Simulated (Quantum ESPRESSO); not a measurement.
# Work-function anisotropy of Pt, part 4 of 6

Wanted: work functions of Pt face by face, under two functionals.

Quantum ESPRESSO 7.5; plane-wave DFT, PBE, PseudoDojo norm-conserving pseudopotentials.

So far. Step 6 (Electrostatic potential of (111)): On (111) the work function under LDA lies +0.39 eV from PBE's. Step 7 (Relaxing the ions of (100), PBE): The relaxation lowers the energy by 4 meV an atom. On the free atoms the largest force ends at 0.015 eV/Å.

## 9. Potential by pp.x of (100)

The input, 100.pbe.pot.in:

```
&inputpp
  prefix = '100.pbe'
  outdir = './out'
  filplot = '100.pbe.pot.dat'
  plot_num = 11
/
```

Launch:

```bash
$ OMP_NUM_THREADS=1 mpirun -n 4 pp.x -in 100.pbe.pot.in > 100.pbe.pot.out
```

Log:

```text
[banner, memory and clock lines left out]
Program POST-PROC v.7.5 starts
[citation notice left out]

[...]
./out/100.pbe.save/

[...]
Calling punch_plot, plot_num =  11
     Writing data to file  100.pbe.pot.dat
     Message from routine chdens:
     namelist plot not found or invalid, exiting
```

The job ended after 2.2 s (4 MPI ranks of AMD EPYC 7571, shared host; peak memory 0.19 GiB; 6.8 s of CPU time).

Numbers from this step:

* work function of the upper face: 5.702 eV
* slope of the potential above: 7.57e-5 eV/Å
* upper vacuum line continued to the top atoms, over the Fermi level: 5.701 eV
* work function of the lower face: 5.702 eV
* slope of the potential below: -5.42e-5 eV/Å
* lower vacuum line continued to the bottom atoms, over the Fermi level: 5.702 eV

The potential energy, planar mean oscillates, so the rows of the table below give means over windows of 1.96 Å about each position, cut where the curve ends. Its maxima inside the range that stand out by 2 % of the span (Å: eV): 8.9: -2.44, 10.9: -2.29, 12.9: -2.29, 14.9: -2.44. Its minima: 7.9: -32.8, 9.9: -33.1, 11.9: -33.3, 14.0: -33.1, 15.9: -32.8.

Electrostatic potential energy of an electron; zero at the Fermi level. Table of potential energy, planar mean by z; means over each step:

z (Å), potential energy, planar mean (eV) and a bar from the least value:
```
     0.98        5.7 ##############################
     2.94        5.7 ##############################
     4.90        5.7 ##############################
     6.86       -3.5 #################
     8.82      -15.9 
    10.78      -15.5 #
    12.74      -15.6 #
    14.70      -16.0 
    16.66       -9.5 #########
    18.62        5.6 ##############################
    20.58        5.7 ##############################
    22.54        5.7 ##############################
```

## 10. Ground state of (100), LDA

Level of this step: plane-wave DFT, LDA, PseudoDojo norm-conserving pseudopotentials (Quantum ESPRESSO 7.5).

The input, 100.lda.in:

```
&control
  prefix = '100.lda'
  outdir = './out'
  pseudo_dir = './pseudo'
  calculation = 'scf'
  tprnfor = .true.
/
&system
  ibrav = 0
  nat = 5
  ntyp = 1
  ecutwfc = 76
  ecutrho = 304
  occupations = 'smearing'
  smearing = 'mv'
  degauss = 0.02
/
&electrons
  conv_thr = 1e-07
  mixing_beta = 0.4
  electron_maxstep = 120
  mixing_mode = 'local-TF'
/
ATOMIC_SPECIES
  Pt  195.0840  Pt.dojo-sr-lda-0.4.1-standard.upf
CELL_PARAMETERS angstrom
  2.77185858225127 0.00000000000000 0.00000000000000
  0.00000000000000 2.77185858225127 0.00000000000000
  0.00000000000000 0.00000000000000 23.84000000000000
ATOMIC_POSITIONS crystal
  Pt  0.000000000000 0.000000000000 0.332951485800
  Pt  0.500000000000 0.500000000000 0.415649832700
  Pt  0.000000000000 0.000000000000 0.500000000000
  Pt  0.500000000000 0.500000000000 0.584350167300
  Pt  0.000000000000 0.000000000000 0.667048514200
K_POINTS automatic
  12 12 1 0 0 0
```

Launch:

```bash
$ OMP_NUM_THREADS=1 mpirun -n 4 pw.x -nk 4 -in 100.lda.in > 100.lda.out
```

Log:

```text
[banner, memory and clock lines left out]
Program PWSCF v.7.5 starts
[...]
Message from routine setup:
[...]
number of electrons       =        90.00
     number of Kohn-Sham states=           54
     kinetic-energy cutoff     =      76.0000  Ry
     charge density cutoff     =     304.0000  Ry
[...]
number of k points=    28  Marzari-Vanderbilt smearing, width (Ry)=  0.0200
[...]
Dense  grid:   110867 G-vectors     FFT dimensions: (  30,  30, 256)
[...]
negative rho (up, down):  7.503E-05 0.000E+00
     Starting wfcs are   50 randomized atomic wfcs +    4 random wfcs
[...]
negative rho (up, down):  2.594E-03 0.000E+00
[...]
estimated scf accuracy    <       0.87170572 Ry
[...]
negative rho (up, down):  4.729E-03 0.000E+00
[...]
estimated scf accuracy    <       0.14363620 Ry
[...]
negative rho (up, down):  5.689E-03 0.000E+00
[...]
estimated scf accuracy    <       0.03254246 Ry
[...]
negative rho (up, down):  4.944E-03 0.000E+00
[...]
estimated scf accuracy    <       0.00189326 Ry
[...]
negative rho (up, down):  4.065E-03 0.000E+00
[...]
estimated scf accuracy    <       0.00020126 Ry
[...]
negative rho (up, down):  3.518E-03 0.000E+00
[...]
estimated scf accuracy    <       0.00006308 Ry
[...]
negative rho (up, down):  1.793E-03 0.000E+00
[...]
estimated scf accuracy    <       0.00005942 Ry
[...]
negative rho (up, down):  5.369E-04 0.000E+00
[...]
estimated scf accuracy    <       0.00001273 Ry
[...]
negative rho (up, down):  1.038E-04 0.000E+00
[...]
estimated scf accuracy    <       0.00001920 Ry
[...]
negative rho (up, down):  6.906E-05 0.000E+00
[...]
estimated scf accuracy    <       0.00000124 Ry
[...]
the Fermi energy is     5.9223 ev
!    total energy              =   -1306.68743129 Ry
     estimated scf accuracy    <       0.00000007 Ry
     smearing contrib. (-TS)   =      -0.00029260 Ry
     internal energy E=F+TS    =   -1306.68713869 Ry
[...]
one-electron contribution =   -9858.08273746 Ry
     hartree contribution      =    4933.83635706 Ry
     xc contribution           =    -236.18684130 Ry
     ewald contribution        =    3853.74608301 Ry
     convergence has been achieved in  11 iterations
[...]
Total force =     0.042847     Total SCF correction =     0.002074
[...]
```

It took 5.5 min on 4 MPI ranks; peak memory 1.1 GiB.

Read from the output:

```
free energy  : -17778.3882 eV
Fermi energy : 5.922 eV
```

## 11. Potential by pp.x of (100)

The input, 100.lda.pot.in:

```
&inputpp
  prefix = '100.lda'
  outdir = './out'
  filplot = '100.lda.pot.dat'
  plot_num = 11
/
```

Launch:

```bash
$ OMP_NUM_THREADS=1 mpirun -n 4 pp.x -in 100.lda.pot.in > 100.lda.pot.out
```

Wall time 2 s (4 MPI ranks); peak memory 0.11 GiB.

Numbers from this step:

```
work function of the upper face                                       : 6.087 eV
slope of the potential above                                          : 6.18e-5 eV/Å
upper vacuum line continued to the top atoms, over the Fermi level    : 6.086 eV
work function of the lower face                                       : 6.087 eV
slope of the potential below                                          : -4.43e-5 eV/Å
lower vacuum line continued to the bottom atoms, over the Fermi level : 6.087 eV
```

On (100) the work function under LDA lies +0.38 eV from PBE's.

(Part 4 of 6 ends here.)

[Logs are printed without paths, hosts, clocks, repeated set-up lines and the standing remarks that a program may print on its own settings, such as how far it seeks lower states.]

[Hosts, paths, dates, database ids (printed as entryN), source tags and the programs' standing remarks are cut or masked in the printed files.]

[Maps of the electrostatic potential energy from the unnamed code leave out the sawtooth potential of an applied field or a dipole correction, so their vacuum need not be flat; planar profiles and work functions include it.]
